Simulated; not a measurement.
# Zr2NS2 MXene bilayer (AA) in a perpendicular field

Aim: how the Zr2NS2 MXene bilayer (AA) screens a field along its normal, and what the field does to its bands. A positive field points along +c.

Method: plane-wave DFT, LDA, built-in PAW.

## 1. The starting structure

The cell holds 10 atoms: 4 S, 4 Zr and 2 N. Its edges and angles: a = 3.217 Å, b = 3.217 Å, c = 61.997 Å, α = 90.0°, β = 90.0°, γ = 120.0°. Regions: layer 1: Zr2NS2 MXene, 5 atoms (2 S, 2 Zr and 1 N); layer 2: Zr2NS2 MXene, 5 atoms (2 S, 2 Zr and 1 N). Vacuum lies along c.

## 2. Relaxation

The starting cell is a guess, so the in-plane lattice and the atoms are relaxed first, with the slab cut off from its images along the normal.

Contents of input.yaml:

```yaml
crystal:
  lattice:
    - [3.2175, 0.0, 0.0]
    - [-1.60875, 2.7864367367, 0.0]
    - [0.0, 0.0, 61.996898901]
  atoms:
    - { symbol: S, position: [0.3333333333, 0.6666666667, 0.3750187576] }
    - { symbol: Zr, position: [0.6666666667, 0.3333333333, 0.4049345273], spin: 1.0 }
    - { symbol: "N", position: [0.0, 0.0, 0.4254119995] }
    - { symbol: Zr, position: [0.3333333333, 0.6666666667, 0.4458894718], spin: 1.0 }
    - { symbol: S, position: [0.6666666667, 0.3333333333, 0.4758052415] }
    - { symbol: S, position: [0.3333333333, 0.6666666667, 0.5241947585] }
    - { symbol: Zr, position: [0.6666666667, 0.3333333333, 0.5541105282], spin: 1.0 }
    - { symbol: "N", position: [0.0, 0.0, 0.5745880005] }
    - { symbol: Zr, position: [0.3333333333, 0.6666666667, 0.5950654727], spin: 1.0 }
    - { symbol: S, position: [0.6666666667, 0.3333333333, 0.6249812424] }
  periodic: [true, true, false]
magnetization:
  spin_polarized: true
kpoints:
  mp_grid: { grid: [12, 12, 1] }
hamiltonian:
  xc: lda
scf:
  occupations: { method: fermi_dirac, width: 0.05 }
  convergence: { dr2_threshold: 1.0e-09 }
relax:
  f_tol: 0.004
  max_steps: 90
  cell: {}
output:
  write_potential: true
  write_density: true
  volumetric_format: npy
```

Run with:

```bash
dft run input.yaml --threads 4 --pin off --max-ram 12288MiB --backend cpu --events-out ev --progress --plain --runs-dir out
```

Numbers of over 12 decimals in the logs are rounded to 6 here.

Log:

```text
Warning: relax.cell: scf.convergence.dr2_threshold = 1e-9 eV is looser than the 1.5382441645e-10 eV advised for a relaxation that steers and ends on the stress (1e-10 eV for each atom of the cell: 10, times the square of relax.cell.stress_2d_tol = 0.05 N/m over 25.5 Å (the atoms' height at the walk's start and 5 Å past either face), 1.961e-2 GPa, over a crystal's default 0.05). What an SCF threshold leaves in a stress goes as its square root, and in the free energy as the threshold itself, and one threshold admits the most on a small cell: [figures from the program's tests cut] Set scf.convergence.dr2_threshold to 1.5382441645e-10 eV or tighter. [rest of the remark cut]
Engine: dft, x86_64-unknown-linux-gnu
Pseudopotentials: kind: paw
Pseudopotential: S, paw, valence charge 6, recommended cutoff 420 eV (normal), S.paw
Pseudopotential: Zr, paw, valence charge 12, recommended cutoff 420 eV (normal), Zr.paw
Pseudopotential: N, paw, valence charge 5, recommended cutoff 420 eV (normal), N.paw
Functional definition: SPW92
  exchange = slater_x
  correlation = pw_c
Crystal: 10 atoms, lattice volume = 555.825 Å³
Basis set: ecut = 420 eV, 11079 PW (Γ)
Bands: 53, of which v1, the nominal top of the filled ones, is band 41 counted from 1 (40 counted from 0)
Symmetry: 12 space group operations
Space group: P-3m1 (ITA 164), of the structure as read, at distance tolerance 8.2e-5 Å
Magnetic group: BNS 164.85 (UNI 1315), of the structure as read, at distance tolerance 8.2e-5 Å
k-points: 19 of 144
Non-local potential: S, projectors of the file, l = 0: 2, l = 1: 2, l = 2: 2
Non-local potential: Zr, projectors of the file, l = 0: 3, l = 1: 2, l = 2: 2, l = 3: 2
Non-local potential: N, projectors of the file, l = 0: 2, l = 1: 2, l = 2: 1
PAW form: soft (Blöchl's): semilocal exchange-correlation on the pseudo side does not see the compensation charge
PAW frozen core: S, regenerated for the run's functional, and the local potential with it (the file was generated under x = pbe(κ = 0.804, μ = 0.219515), c = pbe(β = 0.066725))
PAW frozen core: Zr, regenerated for the run's functional, and the local potential with it (the file was generated under x = pbe(κ = 0.804, μ = 0.219515), c = pbe(β = 0.066725))
PAW frozen core: N, regenerated for the run's functional, and the local potential with it (the file was generated under x = pbe(κ = 0.804, μ = 0.219515), c = pbe(β = 0.066725))
PAW one-centre angular grid: S, 110 points (default); XC on 64 Gauss nodes
PAW one-centre angular grid: Zr, 590 points (default); XC on 64 Gauss nodes
PAW one-centre angular grid: N, 110 points (default); XC on 64 Gauss nodes
Initial density: superposition of atomic densities (neutral atoms: chi_scale 0, normalization atom)
Starting moments: Σ|m| = 4 μB on 4 of 10 sites
Initial wavefunctions: pseudopotential atomic-orbital guess
Functional: x = slater, c = lda
SCF iter   1: F=—  HF=-20555.325937 eV  |F-HF|=—  |Δ(HF+E_count)|=         —  Δρ=2.64e-2 (↑2.64e-2 ↓2.46e-2)  dr2=2.41e1  dr2_m=3.32e-1  M=1.169 μB ∫|m|=1.328 μB  β_m=0.30  ethr=3.10e-3  ⟨swp⟩=13.1  Hψ=13953  notcnv=0  defer=34
Mixer restart at iter 1: flushing history
preconditioner: auto → LDOS  [metal: Δε(μ)=0.005 eV  Ē_g=8.985 eV  σ=0.050 eV  W_gap=0.03  n_scr=38 (ndim 8)  ℏωp=11.1 eV  f_vac=0.689  D(μ)=6.26/eV (n_scr^D=28)]
spin=Collinear: LDOS preconditioning applied to the charge; magnetization (m = ρ↑ − ρ↓) channel mixes plain (no charge-response kernel on spin).
SCF iter   2: F=—  HF=-20551.752734 eV  |F-HF|=—  |Δ(HF+E_count)|=    3.57e0  Δρ=1.50e-2 (↑1.50e-2 ↓1.29e-2)  dr2=6.72e0  dr2_m=2.02e-1  M=0.851 μB ∫|m|=1.051 μB  β_m=0.46  ethr=3.10e-3  ⟨swp⟩=3.8  Hψ=4126  notcnv=0  defer=152
SCF iter   3: F=—  HF=-20550.571762 eV  |F-HF|=—  |Δ(HF+E_count)|=    1.18e0  Δρ=5.03e-3 (↑5.03e-3 ↓4.07e-3)  dr2=1.77e-1  dr2_m=4.00e-2  M=0.422 μB ∫|m|=0.567 μB  β_m=0.62  ethr=3.10e-3  ⟨swp⟩=3.8  Hψ=4555  notcnv=0  defer=156
SCF iter   4: F=—  HF=-20550.691264 eV  |F-HF|=—  |Δ(HF+E_count)|=         —  Δρ=1.82e-3 (↑1.82e-3 ↓1.37e-3)  dr2=2.13e-2  dr2_m=8.51e-3  M=0.057 μB ∫|m|=0.122 μB  β_m=0.62  ethr=2.16e-4  ⟨swp⟩=3.9  Hψ=5324  notcnv=0  defer=170
SCF iter   5: F=—  HF=-20550.689439 eV  |F-HF|=—  |Δ(HF+E_count)|=   1.82e-3  Δρ=5.37e-4 (↑4.92e-4 ↓5.37e-4)  dr2=8.04e-4  dr2_m=1.06e-3  M=0.019 μB ∫|m|=0.055 μB  β_m=0.71  ethr=2.60e-5  ⟨swp⟩=3.5  Hψ=4471  notcnv=0  defer=170
SCF iter   6: F=—  HF=-20550.690285 eV  |F-HF|=—  |Δ(HF+E_count)|=   8.46e-4  Δρ=2.18e-4 (↑2.18e-4 ↓1.55e-4)  dr2=2.38e-4  dr2_m=1.44e-4  M=0.006 μB ∫|m|=0.022 μB  β_m=0.73  ethr=9.81e-7  ⟨swp⟩=3.2  Hψ=4510  notcnv=0  defer=170
SCF iter   7: F=—  HF=-20550.690354 eV  |F-HF|=—  |Δ(HF+E_count)|=   6.92e-5  Δρ=6.94e-5 (↑5.47e-5 ↓6.94e-5)  dr2=9.50e-6  dr2_m=1.83e-5  M=0.001 μB ∫|m|=0.008 μB  β_m=0.85  ethr=2.90e-7  ⟨swp⟩=3.5  Hψ=4117  notcnv=0  defer=170
SCF iter   8: F=—  HF=-20550.690372 eV  |F-HF|=—  |Δ(HF+E_count)|=   1.72e-5  Δρ=1.63e-5 (↑1.63e-5 ↓8.62e-6)  dr2=1.13e-6  dr2_m=6.30e-7  M=-0.000 μB ∫|m|=0.001 μB  β_m=0.85  ethr=1.16e-8  ⟨swp⟩=3.8  Hψ=4846  notcnv=0  defer=170
SCF iter   9: F=—  HF=-20550.690372 eV  |F-HF|=—  |Δ(HF+E_count)|=   4.16e-7  Δρ=3.55e-6 (↑2.66e-6 ↓3.55e-6)  dr2=7.99e-8  dr2_m=3.54e-8  M=-0.000 μB ∫|m|=0.000 μB  β_m=0.92  ethr=1.38e-9  ⟨swp⟩=3.4  Hψ=4492  notcnv=0  defer=170
SCF iter  10: F=—  HF=-20550.690372 eV  |F-HF|=—  |Δ(HF+E_count)|=   4.82e-8  Δρ=8.12e-7 (↑8.12e-7 ↓7.97e-7)  dr2=1.60e-8  dr2_m=7.58e-10  M=-0.000 μB ∫|m|=0.000 μB  β_m=0.81  ethr=9.75e-11  ⟨swp⟩=3.6  Hψ=4868  notcnv=0  defer=170
SCF iter  11: F=—  HF=-20550.690372 eV  |F-HF|=—  |Δ(HF+E_count)|=   3.21e-9  Δρ=2.55e-7 (↑2.55e-7 ↓1.77e-7)  dr2=7.36e-10  dr2_m=9.27e-11  M=-0.000 μB ∫|m|=0.000 μB  β_m=0.81  ethr=1.95e-11  ⟨swp⟩=3.0  Hψ=4040  notcnv=0  defer=170
SCF iter  12: F=-20550.690372 eV  HF=-20550.690372 eV  |F-HF|=2.29e-10  |Δ(HF+E_count)|=    0.00e0  Δρ=7.67e-8 (↑7.67e-8 ↓6.91e-8)  dr2=8.39e-11  dr2_m=1.78e-11  M=-0.000 μB ∫|m|=0.000 μB  ethr=1.00e-12  ⟨swp⟩=8.1  Hψ=15910  notcnv=0
WARN: the starting moments were not kept: the SCF closed with an absolute magnetisation of 7.9e-6 μB, where they sum to 4 μB in size (4 sites). That is at most 0.1 of that sum. Measured as dr2_m measures the in/out step, that magnetisation stands 4.1e-12 eV from none, at or under the dr2_threshold of 1.0e-9 eV: it is no larger than a step whose dr2_m would equal this threshold. The system may hold no moment; this SCF [...]
SCF 1 converged in 12 iterations: F = -20550.690372 eV  dr2 = 8.39e-11
[...]
relax step  14: F+E_penalty+E_count = -20552.40050494 eV  Δ(F+E_penalty+E_count) = +3.839e-5 eV  max|allowed force component| = 6.312e-3 eV/Å  Δτ_max = 0.0017 Å  P = -0.017 N/m  Ω = 610.429 Å³  energy of the carried Pulay correction = -2.713e-4 eV  fix = [c, alpha, beta]  reactions: c -0.000 N/m  (7 SCF iters, accepted)
relax step  15: F+E_penalty+E_count = -20552.40051480 eV  Δ(F+E_penalty+E_count) = -9.862e-6 eV  max|allowed force component| = 3.410e-3 eV/Å  Δτ_max = 0.0005 Å  P = -0.001 N/m  Ω = 610.401 Å³  energy of the carried Pulay correction = -2.637e-4 eV  fix = [c, alpha, beta]  reactions: c -0.000 N/m  (6 SCF iters, accepted)
iter 1 solved again at ethr=1.22e-7 eV; its pass at ethr=3.10e-3 eV (dr2=1.00e-4 eV) is discarded
SCF iter   1: F=—  HF=-20552.400724 eV  |F-HF|=—  |Δ(HF+E_count)|=         —  Δρ=1.92e-6 (↑1.92e-6 ↓1.92e-6)  dr2=1.42e-8  dr2_m=1.41e-12  M=-0.000 μB ∫|m|=0.000 μB  β_m=0.65  ethr=1.22e-7  ⟨swp⟩=6.7  Hψ=23790  notcnv=0
eigensolver tolerance schedule: the retry pair's looser diagonalisation over-reported the residual by 7058.12 of it (diagonalisation noise at 0.39 of the residual, at the tolerance the schedule requests for it); recorded, not acted on — ethr = c·dr2/N_el stays at c = 1.0e-1
spin=Collinear: LDOS preconditioning applied to the charge; magnetization (m = ρ↑ − ρ↓) channel mixes plain (no charge-response kernel on spin).
SCF iter   2: F=—  HF=-20552.400769 eV  |F-HF|=—  |Δ(HF+E_count)|=   4.54e-5  Δρ=7.62e-7 (↑7.61e-7 ↓7.62e-7)  dr2=8.70e-9  dr2_m=2.40e-13  M=0.000 μB ∫|m|=0.000 μB  β_m=0.43  ethr=1.73e-11  ⟨swp⟩=6.0  Hψ=8146  notcnv=0
SCF iter   3: F=—  HF=-20552.400771 eV  |F-HF|=—  |Δ(HF+E_count)|=   1.88e-6  Δρ=5.32e-7 (↑5.31e-7 ↓5.32e-7)  dr2=1.05e-9  dr2_m=1.84e-13  M=0.000 μB ∫|m|=0.000 μB  β_m=0.68  ethr=1.06e-11  ⟨swp⟩=2.6  Hψ=3203  notcnv=0
SCF iter   4: F=-20552.400778 eV  HF=-20552.400778 eV  |F-HF|=1.75e-8  |Δ(HF+E_count)|=   6.40e-6  Δρ=7.19e-8 (↑7.09e-8 ↓7.19e-8)  dr2=1.61e-10  dr2_m=4.44e-15  M=0.000 μB ∫|m|=0.000 μB  ethr=1.22e-12  ⟨swp⟩=14.3  Hψ=17998  notcnv=0
the starting moments were not kept: the SCF closed with an absolute magnetisation of 6.2e-8 μB, where they sum to 4 μB in size (4 sites). That is at most 0.1 of that sum. Measured as dr2_m measures the in/out step, that magnetisation stands 1.7e-16 eV from none, at or under the dr2_threshold of 1.0e-9 eV: it is no larger than a step whose dr2_m would equal this threshold.
SCF 16 converged in 4 iterations: F = -20552.400778 eV  dr2 = 1.61e-10
relax step  16: F+E_penalty+E_count = -20552.40077755 eV  Δ(F+E_penalty+E_count) = -2.628e-4 eV  max|allowed force component| = 3.413e-3 eV/Å  Δτ_max = 0.0000 Å  P = +0.001 N/m  Ω = 610.401 Å³  fix = [c, alpha, beta]  reactions: c +0.000 N/m  stress off target by 1.00e-3 N/m on what of the cell is left free  SCF on the basis re-selected at this cell (its energy is not comparable with the rows above)  (4 SCF iters)
basis re-selected at this cell: Δ(F+E_penalty+E_count) = -2.628e-4 eV, ΔP = +0.002 N/m vs the last step (what re-selecting the basis moved, of the pressure what is left beyond the Pulay correction that the steps carried, after the strain that the cell walked since its last selection, with what the two solves' SCF thresholds leave and, on support functions, any second-order correction that the steps lacked; it is no m [...]
WARN: The output density's exchange-correlation potential varies sharply where the density is thin. Do not read a vacuum level from v_tot or v_xc, or from such a field of the output density. On a cell that repeats whose density bears no net charge and no dipole along the vacuum's axis use v_es (v_loc + v_h of the components); under efield.dipole_correction with no amplitude use v_es + v_field, which holds any externa [...]
SCF converged after 4 iterations
Magnetization: 0.0000 μB (41.0000 up, 41.0000 down)
Absolute magnetization: 0.0000 μB (∫|ρ↑−ρ↓|, with the PAW one-centre terms)
Spin contamination: 0.0000 ħ² per cell (⟨S²⟩ above its minimum at these occupations)
Per-site moments (μB) at R_I (Å): [(-2.711496498311361e-9, 1.030425), (1.0761648395486005e-9, 0.957768), (3.6178730722965126e-9, 0.957768), (4.733821785531581e-10, 0.959151), (-6.646862538526336e-10, 1.030980), (-6.646862905586703e-10, 1.030980), (4.73382107726239e-10, 0.959151), (3.617873056980767e-9, 0.957768), (1.0761648313875871e-9, 0.957768), (-2.71149647944549e-9, 1.030425)]
Free energy (F): -20552.400778 eV
Harris-Foulkes:  -20552.400778 eV  (|F-HF|=1.75e-8)
Internal energy: -20552.372555 eV  (E = F + TS)
E sigma→0 (E₀):  -20552.386666 eV
Entropy (-TS):   -0.028223 eV (-2.822 meV/atom)
Fermi energy:    -6.032010 eV
--- Per-component energies (eV) ---
  E_band       = -1811.921643
  E_kinetic    = 2037.557335
  E_local      = -629977.509461  (includes V_loc(G=0)·N_el)
  E_nonlocal   = 540.862732
  E_hartree    = 313628.689082
  E_xc         = -1155.182383
  E_vxc        = -1277.386929  (∫ρ·V_xc dr)
  E_paw        = -13905.475634  (= ΣΔE_a)
  E_vpaw       = -392.826258  (= ΣTr[D̂ρ^β])
  E_aug_tail   = 0.000253  (compensation charges beyond the density's cutoff)
  E_ewald      = 308276.431040
  E_core_change = 2.254482  (= ΣΔE_core)
  E_smearing   = -0.028223  (= −TS)
  E_closure    = 0.000000  (closes the sum)
  Σ components = -20552.400778   (vs F -20552.400778, Δ=0.00e0)
--- Forces (eV/Å), atoms counted from 1 ---
  atom   1  S      0.00000000     0.00000000    -0.00049881
  atom   2  Zr     0.00000000    -0.00000000    -0.00128248
  atom   3  N     -0.00000000    -0.00000000     0.00341324
  atom   4  Zr     0.00000000     0.00000000    -0.00111948
  atom   5  S      0.00000000    -0.00000000    -0.00065448
  atom   6  S     -0.00000000     0.00000000     0.00065448
  atom   7  Zr    -0.00000000    -0.00000000     0.00111948
  atom   8  N     -0.00000000     0.00000000    -0.00341324
  atom   9  Zr     0.00000000     0.00000000     0.00128248
  atom  10  S      0.00000000    -0.00000000     0.00049881
  max |Σ_I F_I| component: 1.08e-18 eV/Å
--- 2D stress c σ (N/m, compression-positive) ---
        0.001002       0.000000       0.000000
        0.000000       0.001002       0.000000
        0.000000       0.000000       0.000000
  P = ½ c Tr σ = 0.0010 N/m
--- Band table (eV; the first three rows and the last of 38) ---
  k-point 0 ↑: bands = [... 37 lower, -6.5653, -6.5079, -6.5079, -5.5404, -5.5404, -5.5278, -5.5278, -5.1438, ... 8 higher]
  k-point 1 ↑: bands = [... 37 lower, -7.0642, -6.8717, -6.8146, -5.6093, -5.5420, -5.2076, -5.1780, -4.9901, ... 8 higher]
  k-point 2 ↑: bands = [... 37 lower, -7.2380, -7.2110, -7.1710, -6.1154, -5.9651, -4.7249, -4.6874, -4.6170, ... 8 higher]
  k-point 18 ↓: bands = [... 37 lower, -8.6469, -8.3404, -8.3404, -4.5894, -4.5894, -4.5632, -4.5632, -4.2124, ... 8 higher]
  the weakly bound empty levels are not read free of the cell's end (no_gap_told)
--- Relaxed structure (14 steps of the walk, 12 accepted, 2 SCFs on fresh bases) ---
  F+E_penalty+E_count = -20552.40077755 eV   max|allowed force component| = 3.413e-3 eV/Å   (the final SCF, on the basis selected at the relaxed cell)
  cell:  # Å, volume = 610.4011 Å³
    - [3.371766, 0.0, 0.0]
    - [-1.685883, 2.920035, 0.0]
    - [0.0, 0.0, 61.996898901]
  atoms:
    - { symbol: S, position: [0.333333, 0.666667, 0.385410] }
    - { symbol: Zr, position: [0.666667, 0.333333, 0.410659] }
    - { symbol: N, position: [0, 0, 0.431071] }
    - { symbol: Zr, position: [0.333333, 0.666667, 0.451582] }
    - { symbol: S, position: [0.666667, 0.333333, 0.476866] }
    - { symbol: S, position: [0.333333, 0.666667, 0.523134] }
    - { symbol: Zr, position: [0.666667, 0.333333, 0.548418] }
    - { symbol: N, position: [0, 0, 0.568929] }
    - { symbol: Zr, position: [0.333333, 0.666667, 0.589341] }
    - { symbol: S, position: [0.666667, 0.333333, 0.614590] }
```

The job ended after 4.3 min (4 threads of Intel Xeon Platinum 8488C (Sapphire Rapids), shared host; peak memory 1.9 GiB).

Step by step:

| step | energy less that of the first step (eV) | largest force component (eV/Å) | volume (Å³) |
| --- | --- | --- | --- |
| 1 | 0.0000 | 2.0246 | 555.82 |
| 2 | -1.3573 | 0.2693 | 575.47 |
| 3 | -1.4629 | 0.9938 | 625.88 |
| 4 | -1.6338 | 0.3082 | 615.28 |
| 5 | -1.6779 | 0.0743 | 609.76 |
| 6 | -1.6711 | 0.1564 | 607.42 |
| 7 | -1.6845 | 0.0362 | 609.39 |
| 8 | -1.6837 | 0.1360 | 609.51 |
| 9 | -1.6853 | 0.0056 | 609.32 |
| 10 | -1.6856 | 0.0072 | 609.61 |
| 11 | -1.6857 | 0.0019 | 609.43 |
| 12* | -1.7102 | 0.0028 | 609.43 |
| 13 | -1.7102 | 0.0096 | 610.24 |
| 14 | -1.7101 | 0.0063 | 610.43 |
| 15 | -1.7101 | 0.0034 | 610.40 |
| 16* | -1.7104 | 0.0034 | 610.40 |

Relaxation steps marked * repeat the geometry before them on a plane-wave basis chosen anew for their cell, so energy and pressure can jump there. Relaxation steps 6, 8 were tried and not accepted.

Forces are held to the 12 operations that the run works with; a distortion that breaks them can't arise in this run.

| cell as run | before | after | change |
| --- | --- | --- | --- |
| a (Å) | 3.217 | 3.372 | +4.8 % |
| b (Å) | 3.217 | 3.372 | +4.8 % |

The atoms that moved most (Å, along periodic axes as changes of fractional coordinates times the final cell, across vacuum about the mean position):

| atom | dx | dy | dz | length |
| --- | --- | --- | --- | --- |
| S10 | 0.000 | 0.000 | -0.644 | 0.644 |
| S1 | 0.000 | 0.000 | 0.644 | 0.644 |
| Zr9 | 0.000 | 0.000 | -0.355 | 0.355 |
| Zr2 | 0.000 | 0.000 | 0.355 | 0.355 |
| Zr4 | 0.000 | 0.000 | 0.353 | 0.353 |
| Zr7 | 0.000 | 0.000 | -0.353 | 0.353 |
| N3 | 0.000 | 0.000 | 0.351 | 0.351 |
| N8 | 0.000 | 0.000 | -0.351 | 0.351 |

Final coordinates:

```cif
data_structure
_symmetry_space_group_name_H-M 'P 1'
_symmetry_Int_Tables_number 1
_cell_length_a 3.3718
_cell_length_b 3.3718
_cell_length_c 61.9969
_cell_angle_alpha 90.000
_cell_angle_beta 90.000
_cell_angle_gamma 120.000
_cell_volume 610.40
loop_
_atom_site_label
_atom_site_type_symbol
_atom_site_fract_x
_atom_site_fract_y
_atom_site_fract_z
_atom_site_occupancy
S1 S 0.33333 0.66667 0.38541 1
Zr2 Zr 0.66667 0.33333 0.41066 1
N3 N 0.00000 0.00000 0.43107 1
Zr4 Zr 0.33333 0.66667 0.45158 1
S5 S 0.66667 0.33333 0.47687 1
S6 S 0.33333 0.66667 0.52313 1
Zr7 Zr 0.66667 0.33333 0.54842 1
N8 N 0.00000 0.00000 0.56893 1
Zr9 Zr 0.33333 0.66667 0.58934 1
S10 S 0.66667 0.33333 0.61459 1
```

This step gave:

* energy at zero smearing: -20552.3867 eV

The lattice constant a goes from 3.217 to 3.372 Å.

(Part 1 of 3 ends here.)

[Logs are printed without paths, hosts, clocks, repeated set-up lines and the standing remarks that a program may print on its own settings, such as how far it seeks lower states.]

[Hosts, paths, dates, database ids (printed as entryN), source tags and the programs' standing remarks are cut or masked in the printed files.]

[Maps of the electrostatic potential energy from the program leave out the sawtooth potential of an applied field or a dipole correction, so their vacuum need not be flat; planar profiles and work functions include it.]
